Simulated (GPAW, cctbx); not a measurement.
# Bonding in ZnSe with Cu on a Zn site as X-rays see it

Question: by how much does bonding change the X-ray structure factors of ZnSe with Cu on a Zn site, and what does a routine refinement make of it?

The cell is our own: ZnSe with Cu on a Zn site, neutral, in a cell of 16 atoms, repeated periodically, so this is a dense ordered array of defects; cell and atoms are relaxed. All numbers below are calculated.

**1. Relax the structure**

The density hangs on the geometry, so cell and atoms are relaxed first, with the symmetry held. The cutoff is set higher than for the density because stress converges slowly with plane waves.

Settings: GPAW 26.7.0, PBE, 570 eV, 2×2×2 k-points, Fermi–Dirac width 0.1 eV, spin-polarised, BFGS to 0.04 eV/Å.

```console
$ OMP_NUM_THREADS=1 mpirun -n 4 gpaw python run.py > gpaw.log
```

```text
BFGS:    0      -49.527199        0.292751
BFGS:    1      -49.533269        0.260793
BFGS:    2      -49.560130        0.087294
BFGS:    3      -49.560789        0.086282
...
BFGS:    7      -49.566015        0.050384
BFGS:    8      -49.566597        0.048471
BFGS:    9      -49.567415        0.034697
cell  8.0848 8.0848 8.0848  60.00 60.00 60.00
volume 373.672 A^3, largest force 0.035 eV/A, largest stress 0.10 GPa
```

After 9 steps the volume has changed by -1.2 % and the energy by -0.040 eV; the largest stress left is 0.10 GPa. It took 12 min on 4 cores of Arm Neoverse V1 (shared host), peak memory 1.8 GiB.

Shortest distances after relaxation: Cu–Se 2.434 Å, Se–Zn 2.474 Å, Se–Se 3.975 Å, Zn–Zn 4.004 Å.

Relaxed structure: F-43m (no. 216), a = 11.4336 Å, b = 11.4336 Å, c = 11.4336 Å, α = 90.00°, β = 90.00°, γ = 90.00°.

| atom | mult. | x | y | z |
| --- | --- | --- | --- | --- |
| Se1 | 16 | 0.1229 | 0.8771 | 0.8771 |
| Se2 | 16 | 0.1253 | 0.1253 | 0.6252 |
| Zn1 | 24 | 1/4 | 3/4 | 0.9976 |
| Zn2 | 4 | 1/2 | 0 | 0 |
| Cu1 | 4 | 0 | 0 | 0 |

**2. Density and charge transfer**

X-rays see the whole electron density, so the PAW density is rebuilt with its core regions. Subtracting spherical free atoms from the same code cancels the cores and leaves the deformation density Δρ, the part due to bonding.

Settings: PBE, 450 eV, 3×3×3 k-points, Fermi–Dirac width 0.1 eV, spin-polarised; supercell of 16 atoms.

```console
$ OMP_NUM_THREADS=1 mpirun -n 4 gpaw python run.py > gpaw.log
```

```text
|iter:   1|       0s |  -52.127952 | +1.17 |       |  +0.7750|
|iter:   2|       5s |  -51.248248 | +0.15 | -1.16 |  +0.7396|
|iter:   3|       9s |  -50.033458 | -0.38 | -1.23 |  +0.6113|
...
|iter:  18|      74s |  -49.703248c| -6.36 | -5.79c|  -0.0000|
|iter:  19|      78s |  -49.703248c| -6.73 | -6.35c|  +0.0000|
|iter:  20|      81s |  -49.703248c| -7.64c| -6.28c|  +0.0000|
```

```text
grid (80, 80, 80)  electrons 511.000  moved by bonding 3.103 e
deformation density beyond 0.5 A of the nuclei: max 0.109, min -0.159 e/A^3
```

Deformation density in a plane through the shortest contact of the Cu atom at the origin, in 0.01 e/Å³ (clipped at ±99); x from -1.6 to 4.0 Å, y from 2.4 down to -2.4 Å:

```text
  7   .   .   .  -3  -1  -1  -1  -1  -1  -1  -1  -1  -1  -1  -1
  6  -2   .   .  -1   0   0  -1  -1  -1  -1  -1  -1  -1  -1  -1
  3   1   3   7   6   2   0   0   0  -1  -1   0   0   0   0  -1
  1   3   7   9   6   2   1   0   0  -1  -1   0   1   1   0   0
  0   2   3   1  -4  -3   0   2   2   0  -3  -1   1   2   1   0
  0   0  -1  -9   .  -1  -5   4   7   2  -2   .  -3   0   0   0
  0  -1  -3 -21   .   . -10   5  10   4   .   .  -3  -3  -1   0
  0   0  -1  -5   . -16  -5   4   7   3  -2   .  -1   1   0   0
  0   0   0  -1  -4  -3   0   2   3   2   2   6   9   6   2   0
  0   0   0   0   0  -1   0   0   1   1   4   8   8   4   0  -1
 -1   0   0   0   0   0   0   0   0   0   1   1  -4  -6  -6  -3
 -1  -1   0   0   0   0  -1  -1  -1  -1  -2  -5  -4   .  -2  -5
 -1  -1  -1  -1  -1  -1  -1  -1  -1  -2  -3  -5   .   .   .  -6
```

Atoms in or within 0.15 Å of the plane: Se (2.4, 0.0), Se (-0.8, 2.3), Zn (3.3, -2.3), Cu (0.0, 0.0) Å. Dots mark points within about 0.45 Å of a nucleus; large values next to them are atomic features.

Along the shortest contact from the Cu atom at the map's origin, Cu–Se at 2.43 Å, Δρ is +0.08 e/Å³ at the midpoint and highest, +0.10, 1.39 Å from Cu (points within 0.5 Å of a nucleus left out): a bond charge, the mark of covalency, pulled towards Se. At the midpoints of other shortest contacts it is +0.09 (Se–Zn, 2.47 Å) e/Å³. Point values carry grid noise of about 0.01 e/Å³. The moments given at the start die out. The run needed 20 iterations, 1.7 min.

Voronoi charges that stand out: Cu16 +0.113, Zn15 +0.217, Se4 -0.235, Se6 -0.235, Se7 -0.235, Se8 -0.235 e; medians by element: Se -0.219, Zn +0.238, Cu +0.113 e.

**3. Structure factors**

The Fourier components of Δρ, added to those of the free atoms, give the static X-ray structure factors; the Mott–Bethe relation turns them into the Fourier components V of the potential that fast electrons feel.

```text
static structure factors of the conventional cell: F in electrons, V (Mott-Bethe) in volts
   h  k  l      d  |F| table  |F| free   |F| DFT   change   |V| free  |V| DFT  change %
   1  1  1  6.6012     5.052     4.904     5.078    0.175     0.023    0.016    -29.0
   0  2  0  5.7168     8.236     8.026     8.264    0.238     0.045    0.021    -53.5
   0  2  2  4.0424     2.647     2.953     2.758   -0.194     0.023    0.032     42.8
   1  3  1  3.4474     5.289     5.319     5.172   -0.147     0.029    0.035     19.0
   2  2  2  3.3006  1247.547  1247.481  1249.545    2.064     6.696    6.622     -1.1
   0  4  0  2.8584    93.639    95.876   100.813    4.936     0.897    0.773    -13.8
   1  3  3  2.6230    14.887    15.188    15.462    0.274     0.075    0.070     -7.5
   0  4  2  2.5566    12.715    13.024    13.275    0.251     0.064    0.059     -7.8
   2  4  2  2.3339    19.791    19.847    19.773   -0.074     0.095    0.097      1.7
   3  3  3  2.2004    47.403    47.228    46.855   -0.373     0.215    0.221      2.6
   1  5  1  2.2004    38.939    38.965    39.070    0.105     0.175    0.173     -0.8
   0  4  4  2.0212  1520.832  1516.471  1513.368   -3.102     6.579    6.618      0.6
   1  5  3  1.9326     2.454     2.330     2.061   -0.269     0.016    0.020        -
   2  4  4  1.9056     6.473     6.365     5.964   -0.401     0.034    0.038     13.1
```

The largest X-ray change is +4.94 e on 040, 5.1 % of |F|. For electrons V goes as (Z − F)/g², so a change of F counts against Z − F, which is small at low angle and wherever the atoms' terms cancel: |V| of 040 moves by -13.8 % (0.90 to 0.77 V) against +5.1 % in |F|. The last three rows still change by up to 3.10 e; the table stops while the angles are still low. The tabulated Hartree–Fock atoms differ from the free DFT atoms by up to 4.36 e, so the choice of reference atom matters too.

The weak rows with an odd index exist only through the defect array; among them the largest relative change is on 153, which goes from 2.33 to 2.06 e (-11.5 %).

**4. Refining ordinary atoms against data with bonding**

Routine crystallography fits spherical atoms. To see the bias, intensities are simulated from tabulated atoms plus the DFT change ΔF, so that bonding alone can misfit (12386 reflections of the full sphere, merged to the counts below, to 0.5 Å, 0.5 % proportional noise plus counting noise, assumed isotropic U as listed, Δρ smeared by the mean U) and refined with cctbx over different ranges.

```
                    range  data      R1  GooF  U Se1 (true 0.0064)  U Se2 (true 0.0064)  U Zn1 (true 0.0067)  U Zn2 (true 0.0067)  largest shift (Å)  Δρ max, min (e/Å³)
                 all data   670  0.0085  1.00               0.0064               0.0064               0.0067               0.0066             0.0002         0.42, -0.27
 low resolution, d > 0.84   169  0.0062  1.15               0.0062               0.0064               0.0065               0.0063             0.0006         0.12, -0.11
     high order, d < 0.75   443  0.0105  0.94               0.0064               0.0065               0.0067               0.0066             0.0002         0.27, -0.21
occupancies free, d > 0.7   271  0.0066  1.08               0.0064               0.0064               0.0066               0.0065             0.0002         0.14, -0.18
```

With all data GooF is 1.00, so at this noise the bonding hardly shows; the top residual peak lies 2.47 Å from Se and 2.47 Å from Se. No U is off by more than 3 s.u. at low resolution. With Se1 held at 1 and the scale free, the other occupancies refine to Se2 0.995(0.003), Zn1 0.996(0.002), Zn2 0.997(0.003) and Cu1 0.989(0.005), within three s.u. of full.

**5. Answer**

Bonding moves 3.10 e in the primitive cell of ZnSe with Cu on a Zn site and changes the structure factors of the conventional cell in the table above by at most 4.94 e (040, 5.1 %). The shortest bond, Cu–Se, has Δρ = +0.08 e/Å³ at its midpoint, a covalent bond charge. With all data GooF is 1.00, so at this noise the bonding hardly shows. Limits: static density, frozen cores, no spin–orbit coupling; a small neutral cell, so defects interact.

[Outputs are excerpts: Python notices, other lines and further rows are left out; steps that failed or that the build refused (PBEsol, TPSS) are not shown.]

[Logs are printed without paths, hosts, clocks, repeated set-up lines and the standing remarks that a program may print on its own settings, such as how far it seeks lower states.]
